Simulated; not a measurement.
# Quasiparticle gap of SnTe (puckered layers in the stacking of the orthorhombic crystal), part 3 of 3

Aim: the quasiparticle gap of SnTe (puckered layers in the stacking of the orthorhombic crystal), starting from PBE.

PBE, then G0W0 on it, plane waves, PAW. Known limits of the many-body steps: finite bands, screening cutoff and k mesh; no spin-orbit coupling in G0W0; screening cutoff under 40 eV in some runs.

So far. Step 3 (The PBE band structure): Over mesh and path the gap is 0.699 eV, direct, at k = (0.400, 0.000, 0.000). On the 4×4×1 mesh alone the same run gives 1.252 eV, so that mesh misses an edge of PBE: 1.252 − 0.699 = +0.553 eV. Step 4 (G0W0 on the 4×4×1 mesh): Over 6 of 9 irreducible mesh points the G0W0 gap is 1.479 eV, from k = (-0.500, 0.000, 0.000) to k = (0.250, 0.000, 0.000). The PBE gap of this run on the mesh is 1.252 eV.

In doubt: masses and optical values from hybrid runs of this build are listed as unsure (in some of the runs), which bears on the screening that GW takes from such a start.

## (5) Spin-orbit coupling in PBE

This run has two-component orbitals with spin-orbit coupling.

This step: DFT, PBE with spin-orbit coupling, plane waves, PAW; PAW set soft_1.

input.yaml

```yaml
crystal:
  lattice:
    - [4.6996032096, 0.0, 0.0]
    - [0.0, 4.544719793, 0.0]
    - [0.0, 0.0, 41.6]
  atoms:
    - { symbol: Sn, position: [0.0794067284, 0.25, 0.3905027063] }
    - { symbol: Sn, position: [0.5813456068, 0.75, 0.4603945484] }
    - { symbol: Te, position: [0.5175061868, 0.75, 0.3897058826] }
    - { symbol: Te, position: [0.0158126123, 0.25, 0.4604911314] }
    - { symbol: Sn, position: [0.9205932716, 0.75, 0.6094972937] }
    - { symbol: Sn, position: [0.4186543932, 0.25, 0.5396054516] }
    - { symbol: Te, position: [0.4824938132, 0.25, 0.6102941174] }
    - { symbol: Te, position: [0.9841873877, 0.75, 0.5395088686] }
  periodic: [true, true, false]
kpoints:
  mp_grid: { grid: [4, 4, 1] }
  band_path:
    path:
      - [0.0, 0.0, 0.0]
      - [0.5, 0.0, 0.0]
      - [0.5, 0.5, 0.0]
      - [0.0, 0.5, 0.0]
      - [0.4, 0.0, 0.0]
    npoints: 1
hamiltonian:
  xc: pbe
  pseudopotentials: { kind: paw_fr, paw: { folder: soft_1 } }
scf:
  occupations: { method: fermi_dirac, width: 0.02 }
  n_extra_bands: 12
magnetization:
  noncollinear: true
  spin_orbit: true
output:
  eigenvalues: true
  forces: true
  stress: true
  write_density: true
  write_potential: true
  elf: true
  volumetric_format: npy
```

Run with:

```bash
dft run input.yaml --threads 3 --pin off --max-ram 92160MiB --backend cuda --events-out ev --progress --plain --runs-dir out --devices 1 --max-vram 13GiB
```

Numbers of over 12 decimals in the logs are rounded to 6 here.

The log of the run:

```text
[...]
GPUs: using 1 of 1 available (devices: 1).
[...]
non-collinear run that drives no moment, with spin-orbit: no starting moment large enough to seed its density (crystal.atoms[].spin), no starting occupations that ask for one, no magnetisation constraint and no magnetic field, so the semilocal B_xc is pinned to zero
[...]
GPU FFT provider: cuFFT
GPU libraries: cuBLAS 13.8.2, cuFFT 12.4.0, cuSOLVER 12.3.4
Crystal: 8 atoms, lattice volume = 888.509 Å³
Basis set: ecut = 420 eV, 17335 PW (Γ), exchange–correlation on 64×64×576 points (8 copies of the dense FFT grid, shifted against one another)
Bands: 132, of which v1, the nominal top of the filled ones, is band 120 counted from 1 (119 counted from 0)
Symmetry: 4 space group operations + 4 with time reversal
[...]
k-points: 9 of 16
Projection manifold: j_resolved (fully-relativistic pseudo-atomic orbitals)
[...]
GPU buffer pool allocated for 294912 grid points (all kernels)
[...]
SCF iter   1: F=—  HF=-52039.021916 eV  |F-HF|=—  |Δ(HF+E_count)|=         —  Δρ=8.77e-3  dr2=1.39e0  dr2_m=0.00e0 (ungated)  ethr=1.15e-3  |M|=0.00e0 ∫|m|=0.00e0 μB  |m|>n=0.0e0 m-floor=0.0e0 τ_xc=0.0e0  β_m=0.30  ⟨swp⟩=2.0  Hψ=4650  notcnv=0
[...]
spin=Noncollinear: Resta preconditioning applied to the charge; magnetization (m_x, m_y, m_z) channels mix plain (no charge-response kernel on spin).
[...]
site 4: m = (+0.0000, +0.0000, +0.0000) μB, |m| = 0.0000 μB  (R = 1.21 Å)
  site 5: m = (+0.0000, +0.0000, +0.0000) μB, |m| = 0.0000 μB  (R = 1.22 Å)
  site 6: m = (+0.0000, +0.0000, +0.0000) μB, |m| = 0.0000 μB  (R = 1.22 Å)
  site 7: m = (+0.0000, +0.0000, +0.0000) μB, |m| = 0.0000 μB  (R = 1.21 Å)
Free energy (F): -52038.729161 eV
[...]
Internal energy: -52038.729161 eV  (E = F + TS)
E sigma→0 (E₀):  -52038.729161 eV
Fermi energy:    -3.980042 eV
[...]
--- Forces (eV/Å), atoms counted from 1 ---
  atom   1  Sn     0.02429828    -0.00000000     0.01274354
  atom   2  Sn     0.00703861    -0.00000000    -0.04170433
  atom   3  Te    -0.02346330     0.00000000    -0.00860882
  atom   4  Te     0.01330677     0.00000000    -0.04323099
  atom   5  Sn    -0.02429828     0.00000000    -0.01274354
  atom   6  Sn    -0.00703861     0.00000000     0.04170433
  atom   7  Te     0.02346330    -0.00000000     0.00860882
  atom   8  Te    -0.01330677    -0.00000000     0.04323099
  max |Σ_I F_I| component: 6.94e-18 eV/Å
--- 2D stress c σ (N/m, compression-positive) ---
       -0.225835      -0.000000       0.000000
       -0.000000       0.108010       0.000000
        0.000000       0.000000       0.000000
  P = ½ c Tr σ = -0.0589 N/m
--- Band table (eV; the first three rows and the last of 9) ---
  k-point 0: bands = [... 116 lower, -5.0108, -5.0108, -4.7202, -4.7202, -3.3290, -3.3290, -2.1118, -2.1118, ... 8 higher]
  k-point 1: bands = [... 116 lower, -4.9072, -4.9072, -4.8257, -4.8257, -3.2687, -3.2687, -2.7830, -2.7830, ... 8 higher]
  k-point 2: bands = [... 116 lower, -4.7876, -4.7876, -4.7876, -4.7876, -3.3295, -3.3295, -3.3295, -3.3295, ... 8 higher]
  k-point 8: bands = [... 116 lower, -5.7692, -5.7692, -5.7692, -5.7692, -1.8711, -1.8711, -1.8711, -1.8711, ... 8 higher]
  ° read free of the cell's end (the report's vacuum.weakly_bound_levels)
[key lines of the parts left out:]
SCF converged after 10 iterations
Magnetization: |M| = 0.0000 μB,  M = (+0.0000, +0.0000, +0.0000) μB
```

The job ended after 14 s (1 × NVIDIA H100 80GB HBM3 (shared by 6 runs) with 3 threads of AMD EPYC 7R13 (Zen 3), shared host; peak memory 2.2 GiB).

This step gave:

```
gap                             : 0.6070 eV
valence top at                  : k = (0.400, 0.000, 0.000)
conduction bottom at            : k = (0.400, 0.000, 0.000)
least direct gap                : 0.6070 eV
cell height                     : 41.6 Å
thickness between outer atoms   : 9.176 Å
ionisation potential (top face) : 4.169 eV
electron affinity (top face)    : 3.562 eV
```

Over mesh and listed points the gap is 0.607 eV, direct, at k = (0.400, 0.000, 0.000). On the 4×4×1 mesh alone the same run gives 1.167 eV, so that mesh misses an edge of PBE+SOC: 1.167 − 0.607 = +0.560 eV. PBE+SOC against PBE: 0.607 − 0.699 = −0.092 eV, with the same mesh, set of files (read in its fully relativistic form for the spin-orbit run) and cutoff, and both edges at the same k points. The spin-orbit run sees mesh and listed points alone, so its gap is an upper bound: the coupling can move an edge off these points, and the change over the zone, its sign included where it is small, is not known.

## (6) Side by side

Each gap is the least one over the points named; times are wall times on shared hosts, not benchmarks. A G0W0 time includes the run's own self-consistent start. Runs with listed points see these and the mesh alone, so an edge that moves elsewhere is missed. Rows marked * are further runs, not shown as steps, whose inputs differ from the G0W0 step on the same start in the columns given; solver thresholds can differ too.

```
    level   mesh       files, cutoff  bands summed, screening                          points  gap (eV)             valence top      conduction bottom  least direct gap (eV)  time
      PBE  4×4×1  soft_1 PAW, 420 eV                        -                   mesh and path     0.699   (0.400, 0.000, 0.000)  (0.400, 0.000, 0.000)                  0.699  15 s
  PBE+SOC  4×4×1  soft_1 PAW, 420 eV                        -          mesh and listed points     0.607   (0.400, 0.000, 0.000)  (0.400, 0.000, 0.000)                  0.607  14 s
G0W0@PBE*  4×4×1  soft_1 PAW, 420 eV               532, 38 eV  6 of 9 irreducible mesh points     1.379  (-0.500, 0.000, 0.000)  (0.250, 0.000, 0.000)                  1.487  36 s
 G0W0@PBE  4×4×1  soft_1 PAW, 420 eV              1241, 70 eV  6 of 9 irreducible mesh points     1.479  (-0.500, 0.000, 0.000)  (0.250, 0.000, 0.000)                  1.516  98 s
```

## (7) Outcome

| Quantity | Value |
| --- | --- |
| PBE gap over mesh and path | 0.699 eV, direct, at k = (0.400, 0.000, 0.000) |
| G0W0@PBE gap over 6 of 9 irreducible mesh points | 1.479 eV, from k = (-0.500, 0.000, 0.000) to k = (0.250, 0.000, 0.000) |
| PBE+SOC gap over mesh and listed points | 0.607 eV |
| GW settings | 4×4×1 mesh, 1181 empty bands, screening to 70 eV, PAW set soft_1 files |
| known limits | finite bands, screening cutoff and k mesh; no spin-orbit coupling in G0W0; screening cutoff under 40 eV in some runs |

What this shows: Over 6 of 9 irreducible mesh points the G0W0 gap is 1.479 eV, from k = (-0.500, 0.000, 0.000) to k = (0.250, 0.000, 0.000). The PBE gap of this run on the mesh is 1.252 eV. The two states that bound the G0W0 gap lie that far apart at the start, so the correction of the gap is 1.479 − 1.252 = +0.227 eV. The valence state moves by −4.781 − (−4.583) = −0.198 eV and the conduction state by −3.302 − (−3.331) = +0.029 eV, on the run's own scale; with 532 bands the edge states move by +0.096 and +0.223 eV, so the split between the edges depends on the bands and cutoff. Over mesh and path, PBE puts the valence top at k = (0.400, 0.000, 0.000) and conduction bottom at k = (0.400, 0.000, 0.000), where no G0W0 correction was computed. The G0W0 gap over the whole zone is therefore not known from this run; at its settings it can only be equal to or under the 1.479 eV found, and no correction is carried over from another point. For the start itself the gap is 0.699 eV over mesh and path and 1.252 eV on the mesh of the G0W0 run. From 532 bands and 38 eV to 1241 bands and 70 eV the gap moves by 1.479 − 1.379 = +0.100 eV; bands and screening cutoff rise together, so their parts are not told apart. Two runs can't test a law of convergence, so the limit is not known. G0W0 on other starts in this series, not shown as steps and not all at these settings: 1.587 eV on HSE06 (4×4×1, soft_1 PAW, 609 bands, 42 eV). PBE+SOC against PBE: 0.607 − 0.699 = −0.092 eV, with the same mesh, set of files (read in its fully relativistic form for the spin-orbit run) and cutoff, and both edges at the same k points. The spin-orbit run sees mesh and listed points alone, so its gap is an upper bound: the coupling can move an edge off these points, and the change over the zone, its sign included where it is small, is not known. What spin-orbit coupling does to the G0W0 levels was not computed, so no sum with the G0W0 gap is formed. For the G0W0 step: the program's warnings for this run: eigensolver not converged. The G0W0 runs are scalar-relativistic. No pair of G0W0 runs that differ in the mesh alone is shown (4×4×1 is a supercell whose nearest images lie 18 Å apart), so the error from the mesh is not known here. G0W0 is shown with one set of atomic data (soft_1 PAW), so the error from the files is not known here. A screening cutoff under 40 eV is crude: G0W0@PBE with 532 bands at 38 eV.

[Paths, hosts, dates, memory and timing lines, banners, echoed tables and standing remarks are left out of the program output.]

[Logs are printed without paths, hosts, clocks, repeated set-up lines and the standing remarks that a program may print on its own settings, such as how far it seeks lower states.]

[Runs of the session that timed out or met a known fault of the program may be left out.]

[Cells called generated may have been cut or substituted from an entry of the Crystallography Open Database or the Materials Project.]

[Hosts, paths, dates, database ids (printed as entryN), source tags and the programs' standing remarks are cut or masked in the printed files.]
